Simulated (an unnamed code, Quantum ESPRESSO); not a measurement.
**Quantum ESPRESSO and the unnamed code on the carriers of CO2 (invented, CdI2 type)**

Aim: do two plane-wave programs agree on the gap, masses and deformation potentials of CO2 (invented, CdI2 type)?

Main program and level: Quantum ESPRESSO 7.5 and the unnamed code; DFT PBEsol, scalar-relativistic, plane waves, GBRV ultrasoft pseudopotentials, in the first sound run; inputs show where later runs differ.

**1. The structure**

Symmetry: P-3m1, No. 164, trigonal system. Conventional cell: a = 2.348 Å, b = 2.348 Å, c = 5.104 Å, α = 90.00°, β = 90.00°, γ = 120.00°. Nearest to C lie 6 O at 1.61 Å. Nearest to O lie 3 C at 1.61 Å. Farther neighbours and most contacts between anions are not listed.

**2. Ground state, Quantum ESPRESSO**

The self-consistent density of the unstrained cell, on which its band runs build.

Input file scf.in:

```
&CONTROL
  calculation = 'scf'
  prefix      = 'x'
  outdir      = './tmp'
  pseudo_dir  = './pseudo'
  tprnfor     = .true.
  tstress     = .true.
/
&SYSTEM
  ibrav       = 0
  nat         = 3
  ntyp        = 2
  ecutwfc     = 45.0
  ecutrho     = 270.0
  occupations = 'fixed'
  nbnd        = 10
/
&ELECTRONS
  conv_thr         = 1.0d-12
  mixing_beta      = 0.7
  electron_maxstep = 100
/
ATOMIC_SPECIES
 C      12.0110  C.upf
 O      15.9990  O.upf
CELL_PARAMETERS angstrom
     2.348070461    0.000000000    0.000000000
    -1.174035231    2.033488669    0.000000000
     0.000000000    0.000000000    5.103641151
ATOMIC_POSITIONS crystal
 C      0.000000000   0.000000000   0.000000000
 O      0.333333333   0.666666667   0.171556534
 O      0.666666667   0.333333333   0.828443466
K_POINTS automatic
 12 12 4 0 0 0
```

The run is started by

```bash
$ OMP_NUM_THREADS=1 mpirun -n 4 pw.x -nk 4 -in scf.in > scf.out
```

Log:

```text
Program PWSCF v.7.5

     This program is part of the open-source Quantum ESPRESSO suite
     for quantum simulation of materials; please cite
         "P. Giannozzi et al., J. Phys.:Condens. Matter 21 395502 (2009);
         "P. Giannozzi et al., J. Phys.:Condens. Matter 29 465901 (2017);
         "P. Giannozzi et al., J. Chem. Phys. 152 154105 (2020);
     in publications or presentations arising from this work. More details at

     Message from routine setup:
     using ibrav=0 with symmetry is DISCOURAGED, use correct ibrav instead

     G-vector sticks info
     --------------------
     sticks:   dense  smooth     PW     G-vecs:    dense   smooth      PW
     Sum         367     253     85                12357     6761    1295

     Using Slab Decomposition

     bravais-lattice index     =            0
     lattice parameter (alat)  =       4.4372  a.u.
     unit-cell volume          =     164.4484 (a.u.)^3
     number of atoms/cell      =            3
     number of atomic types    =            2
     number of electrons       =        16.00
     number of Kohn-Sham states=           10
     kinetic-energy cutoff     =      45.0000  Ry
     charge density cutoff     =     270.0000  Ry
     scf convergence threshold =      1.0E-12
     mixing beta               =       0.7000
     number of iterations used =            8  plain     mixing
     Exchange-correlation= SLA  PW   PSX  PSC
                           (   1   4  10   8   0   0   0)

     celldm(1)=   4.437210  celldm(2)=   0.000000  celldm(3)=   0.000000
     celldm(4)=   0.000000  celldm(5)=   0.000000  celldm(6)=   0.000000

     crystal axes: (cart. coord. in units of alat)
               a(1) = (   1.000000   0.000000   0.000000 )
               a(2) = (  -0.500000   0.866025   0.000000 )
               a(3) = (   0.000000   0.000000   2.173547 )

     reciprocal axes: (cart. coord. in units 2 pi/alat)
               b(1) = (  1.000000  0.577350 -0.000000 )
               b(2) = (  0.000000  1.154701  0.000000 )
               b(3) = (  0.000000 -0.000000  0.460077 )

     PseudoPot. # 1 for C  read from file:
     ./pseudo/C.upf
     Pseudo is Ultrasoft + core correction, Zval =  4.0
     Using radial grid of  721 points,  4 beta functions with:
                l(1) =   0
                l(2) =   0
                l(3) =   1
                l(4) =   1
     Q(r) pseudized with  8 coefficients,  rinner =    1.100   1.100   1.100

     PseudoPot. # 2 for O  read from file:
     ./pseudo/O.upf
     Pseudo is Ultrasoft + core correction, Zval =  6.0
     Using radial grid of  737 points,  5 beta functions with:
                l(1) =   0
                l(2) =   0
                l(3) =   1
                l(4) =   1
                l(5) =   2
     Q(r) pseudized with  8 coefficients,  rinner =    0.900   0.900   0.900
                                                       0.900   0.900

     atomic species   valence    mass     pseudopotential
     C                 4.00    12.01100     C ( 1.00)
     O                 6.00    15.99900     O ( 1.00)

     12 Sym. Ops., with inversion, found

   Cartesian axes

     site n.     atom                  positions (alat units)
         1        C      tau(   1) = (   0.0000000   0.0000000   0.0000000  )
         2        O      tau(   2) = (  -0.0000000   0.5773503   0.3728862  )
         3        O      tau(   3) = (   0.5000000   0.2886751   1.8006607  )

     number of k points=    69
                       cart. coord. in units 2pi/alat
        k(    1) = (   0.0000000   0.0000000   0.0000000), wk =   0.0034722
        k(    2) = (   0.0000000   0.0000000   0.1150194), wk =   0.0069444
        k(    3) = (   0.0000000   0.0000000  -0.2300387), wk =   0.0034722
        k(    4) = (   0.0000000   0.0962250   0.0000000), wk =   0.0208333
        k(    5) = (   0.0000000   0.0962250   0.1150194), wk =   0.0208333
        k(    6) = (   0.0000000   0.0962250  -0.2300387), wk =   0.0208333
        k(    7) = (   0.0000000   0.1924501   0.0000000), wk =   0.0208333
        k(    8) = (   0.0000000   0.1924501   0.1150194), wk =   0.0208333
        k(    9) = (   0.0000000   0.1924501  -0.2300387), wk =   0.0208333
        k(   10) = (   0.0000000   0.2886751   0.0000000), wk =   0.0208333
        k(   11) = (   0.0000000   0.2886751   0.1150194), wk =   0.0208333
        k(   12) = (   0.0000000   0.2886751  -0.2300387), wk =   0.0208333
        k(   13) = (   0.0000000   0.3849002   0.0000000), wk =   0.0208333
        k(   14) = (   0.0000000   0.3849002   0.1150194), wk =   0.0208333
        k(   15) = (   0.0000000   0.3849002  -0.2300387), wk =   0.0208333
        k(   16) = (   0.0000000   0.4811252   0.0000000), wk =   0.0208333
[...]
k(   62) = (   0.0000000   0.4811252  -0.1150194), wk =   0.0208333
        k(   63) = (  -0.0833333   0.2405626  -0.1150194), wk =   0.0416667
        k(   64) = (  -0.0833333   0.3367877  -0.1150194), wk =   0.0416667
        k(   65) = (  -0.0833333   0.4330127  -0.1150194), wk =   0.0416667
        k(   66) = (  -0.0833333   0.5292377  -0.1150194), wk =   0.0416667
        k(   67) = (  -0.1666667   0.3849002  -0.1150194), wk =   0.0416667
        k(   68) = (  -0.1666667   0.4811252  -0.1150194), wk =   0.0416667
        k(   69) = (  -0.2500000   0.5292377  -0.1150194), wk =   0.0416667

     Dense  grid:    12357 G-vectors     FFT dimensions: (  24,  24,  54)

     Smooth grid:     6761 G-vectors     FFT dimensions: (  20,  20,  45)

     Check: negative core charge=   -0.000004

     Initial potential from superposition of free atoms

     starting charge      16.0000, renormalised to      16.0000
     Starting wfcs are   12 randomized atomic wfcs

     per-process dynamical memory:    15.1 Mb

     Self-consistent Calculation

     iteration #  1     ecut=    45.00 Ry     beta= 0.70
     Davidson diagonalization with overlap
     ethr =  1.00E-02,  avg # of iterations =  2.0

     total energy              =     -75.40658698 Ry
     estimated scf accuracy    <       0.35623177 Ry

     iteration #  2     ecut=    45.00 Ry     beta= 0.70
     Davidson diagonalization with overlap
     ethr =  2.23E-03,  avg # of iterations =  3.4

     total energy              =     -75.47560871 Ry
     estimated scf accuracy    <       0.62724663 Ry

     iteration #  3     ecut=    45.00 Ry     beta= 0.70
     Davidson diagonalization with overlap
     ethr =  2.23E-03,  avg # of iterations =  2.4

     total energy              =     -75.57966815 Ry
     estimated scf accuracy    <       0.00284982 Ry

     iteration #  4     ecut=    45.00 Ry     beta= 0.70
[...]
-19.9962 -14.4409  -2.2571   2.9669   2.9669   3.7465   4.1851   4.1851
    11.0403  11.0602

          k = 0.0000 0.0000 0.1150 (   855 PWs)   bands (ev):

   -19.9917 -14.4614  -2.0742   2.9663   2.9663   3.3894   4.1863   4.1863
    11.0330  11.3426

          k = 0.0000 0.0000-0.2300 (   848 PWs)   bands (ev):

   -19.9871 -14.4817  -1.8726   2.9659   2.9659   3.0280   4.1875   4.1875
    11.0330  11.6115

          k = 0.0000 0.0962 0.0000 (   841 PWs)   bands (ev):

   -19.8152 -14.3010  -2.1557   1.8059   2.4000   3.6109   3.9369   4.4532
    11.3769  11.5304

          k = 0.0000 0.0962 0.1150 (   843 PWs)   bands (ev):

   -19.8108 -14.3211  -1.9823   1.8184   2.4012   3.3511   3.8544   4.4515
    11.3888  11.6755

          k = 0.0000 0.0962-0.2300 (   848 PWs)   bands (ev):

   -19.8063 -14.3410  -1.7909   1.8039   2.4008   3.0895   3.7984   4.4528
    11.4023  11.7279

          k = 0.0000 0.1925 0.0000 (   844 PWs)   bands (ev):

   -19.2780 -13.9042  -1.9636  -0.4514   1.4131   2.4552   3.9603   4.6545
    11.0524  12.3764

          k = 0.0000 0.1925 0.1150 (   837 PWs)   bands (ev):

   -19.2736 -13.9228  -1.8474  -0.3990   1.4147   2.4409   3.6811   4.6508
    11.0557  12.5216

          k = 0.0000 0.1925-0.2300 (   840 PWs)   bands (ev):

   -19.2693 -13.9413  -1.7006  -0.4043   1.4152   2.4838   3.4052   4.6505
    11.0505  12.5868

          k = 0.0000 0.2887 0.0000 (   836 PWs)   bands (ev):

   -18.4042 -13.3386  -3.2399  -1.5038   0.4632   1.0840   4.0955   4.6056
    10.4843  12.9818

          k = 0.0000 0.2887 0.1150 (   835 PWs)   bands (ev):

   -18.4000 -13.3546  -3.2531  -1.3878   0.4650   1.1351   3.8552   4.6007
    10.5108  13.0761

          k = 0.0000 0.2887-0.2300 (   832 PWs)   bands (ev):

   -18.3959 -13.3701  -3.2446  -1.3341   0.4659   1.2227   3.6741   4.5985
    10.5052  13.1461

          k = 0.0000 0.3849 0.0000 (   840 PWs)   bands (ev):

   -17.2422 -12.8387  -5.2877  -2.3267  -0.2900   0.7034   4.1505   4.4386
     9.9521  13.1236

          k = 0.0000 0.3849 0.1150 (   839 PWs)   bands (ev):

   -17.2383 -12.8501  -5.2981  -2.3088  -0.2882   0.8216   3.9824   4.4330
     9.9850  13.1827

          k = 0.0000 0.3849-0.2300 (   840 PWs)   bands (ev):

   -17.2346 -12.8605  -5.3030  -2.3159  -0.2869   0.9348   3.9027   4.4294
     9.9790  13.2546

          k = 0.0000 0.4811 0.0000 (   844 PWs)   bands (ev):

   -15.9273 -12.8649  -6.4298  -3.6842  -0.7674   1.1099   4.0705   4.2858
[...]
k = 0.0000 0.4811 0.1150 (   840 PWs)   bands (ev):

[...]
k = 0.0000 0.4811-0.2300 (   836 PWs)   bands (ev):

[...]
k = 0.0000-0.5774 0.0000 (   844 PWs)   bands (ev):

[...]
k = 0.0000-0.5774 0.1150 (   828 PWs)   bands (ev):

[...]
k = 0.0000-0.5774-0.2300 (   852 PWs)   bands (ev):

[...]
k = 0.0833 0.1443 0.0000 (   843 PWs)   bands (ev):

[...]
k = 0.0833 0.1443 0.1150 (   838 PWs)   bands (ev):

[...]
k = 0.0833 0.1443-0.2300 (   834 PWs)   bands (ev):

[...]
k = 0.0833 0.2406 0.0000 (   835 PWs)   bands (ev):

[...]
k = 0.0833 0.2406 0.1150 (   837 PWs)   bands (ev):

[...]
k = 0.0833 0.2406-0.2300 (   836 PWs)   bands (ev):

[...]
k = 0.0833 0.3368-0.2300 (   836 PWs)   bands (ev):

[...]
k = 0.0833 0.4330-0.2300 (   840 PWs)   bands (ev):

[...]
k = 0.0833 0.5292-0.2300 (   844 PWs)   bands (ev):

[...]
k = 0.1667 0.2887-0.2300 (   836 PWs)   bands (ev):

[...]
k = 0.1667 0.3849-0.2300 (   840 PWs)   bands (ev):

[...]
k = 0.1667 0.4811-0.2300 (   840 PWs)   bands (ev):

[...]
k = 0.1667 0.5774 0.0000 (   834 PWs)   bands (ev):

[...]
k = 0.1667 0.5774 0.1150 (   834 PWs)   bands (ev):

[...]
k = 0.1667 0.5774-0.2300 (   844 PWs)   bands (ev):

[...]
k = 0.2500 0.4330 0.0000 (   837 PWs)   bands (ev):

[...]
k = 0.2500 0.4330 0.1150 (   839 PWs)   bands (ev):

[...]
k = 0.2500 0.4330-0.2300 (   830 PWs)   bands (ev):

[...]
k = 0.2500 0.5292 0.0000 (   832 PWs)   bands (ev):

[...]
k = 0.2500 0.5292 0.1150 (   831 PWs)   bands (ev):

[...]
k = 0.2500 0.5292-0.2300 (   834 PWs)   bands (ev):

[...]
k = 0.3333 0.5774 0.0000 (   825 PWs)   bands (ev):

[...]
k = 0.3333 0.5774 0.1150 (   846 PWs)   bands (ev):

[...]
k = 0.3333 0.5774-0.2300 (   840 PWs)   bands (ev):

[...]
k = 0.0000 0.0962-0.1150 (   843 PWs)   bands (ev):

[...]
k = 0.0000 0.1925-0.1150 (   837 PWs)   bands (ev):

[...]
k = 0.0000 0.2887-0.1150 (   835 PWs)   bands (ev):

[...]
k = 0.0000 0.3849-0.1150 (   839 PWs)   bands (ev):

[...]
k = 0.0000 0.4811-0.1150 (   840 PWs)   bands (ev):

   -15.9243 -12.8684  -6.4399  -3.7017  -0.7658   1.1862   4.0691   4.2810
     9.5731  13.0807

          k =-0.0833 0.2406-0.1150 (   837 PWs)   bands (ev):

   -18.7455 -13.5624  -2.2040  -1.2458  -0.1993   2.4808   3.8902   4.1391
    11.1109  12.5536

          k =-0.0833 0.3368-0.1150 (   837 PWs)   bands (ev):

   -17.7236 -13.0005  -4.2801  -2.0926  -0.4993   1.2558   3.8278   4.3224
    10.6058  13.2375

          k =-0.0833 0.4330-0.1150 (   838 PWs)   bands (ev):

   -16.4640 -12.7126  -5.9653  -3.1878  -0.9229   0.9782   3.7638   4.3634
    10.1573  13.5089

          k =-0.0833 0.5292-0.1150 (   835 PWs)   bands (ev):

   -15.2337 -13.0699  -6.6137  -4.1235  -1.3555   1.1966   3.8535   4.1883
     9.9038  13.4630

          k =-0.1667 0.3849-0.1150 (   837 PWs)   bands (ev):

   -16.7519 -12.6499  -5.1733  -3.5105  -0.8815   0.9242   2.9785   4.5415
    11.1675  13.4329

          k =-0.1667 0.4811-0.1150 (   837 PWs)   bands (ev):

   -15.4692 -12.7127  -6.4645  -3.8633  -1.7268   0.4938   3.2473   4.4558
    10.8930  14.0707

          k =-0.2500 0.5292-0.1150 (   831 PWs)   bands (ev):

   -14.3959 -12.9374  -7.1621  -3.5745  -2.3072  -0.8957   3.4680   4.3047
    11.4694  14.4715

     highest occupied, lowest unoccupied level (ev):     4.6545    9.4432

!    total energy              =     -75.58323484 Ry
     estimated scf accuracy    <          6.4E-14 Ry

     The total energy is the sum of the following terms:
     one-electron contribution =     -49.60985922 Ry
     hartree contribution      =      34.00330930 Ry
     xc contribution           =     -17.85511954 Ry
     ewald contribution        =     -42.12156538 Ry

     convergence has been achieved in  13 iterations

     Forces acting on atoms (cartesian axes, Ry/au):

     atom    1 type  1   force =     0.00000000    0.00000000    0.00000000
     atom    2 type  2   force =     0.00000000    0.00000000   -0.00011584
     atom    3 type  2   force =     0.00000000    0.00000000    0.00011584

     Total force =     0.000164     Total SCF correction =     0.000001

     Computing stress (Cartesian axis) and pressure

          total   stress  (Ry/bohr**3)                   (kbar)     P=       -0.58
  -0.00000573  -0.00000000  -0.00000000           -0.84       -0.00       -0.00
  -0.00000000  -0.00000573  -0.00000000           -0.00       -0.84       -0.00
  -0.00000000  -0.00000000  -0.00000033           -0.00       -0.00       -0.05

     Writing all to output data dir ./tmp/x.save/ :
     XML data file, charge density, pseudopotentials, collected wavefunctions

   JOB DONE.
```

It took 3.7 s on 4 MPI ranks of Arm Neoverse V1, shared host; peak memory 0.08 GiB.

A gap read on the k-mesh alone can miss the band edges.

This step gave:

```
free energy                  : -1028.3623 eV
energy per atom              : -342.7874 eV
volume per atom              : 8.123 Å³
pressure                     : -0.05767 GPa
gap on the ground-state mesh : 4.789 eV
```

At this level the gap is 4.79 eV on the k-mesh of the self-consistent run, which can miss the band edges.

(Part 1 of 5 ends here.)

[Launcher and loader lines and one remark on files are left out of these logs.]

[Logs are printed without paths, hosts, clocks, repeated set-up lines and the standing remarks that a program may print on its own settings, such as how far it seeks lower states.]

[Hosts, paths, dates, database ids (printed as entryN), source tags and the programs' standing remarks are cut or masked in the printed files.]
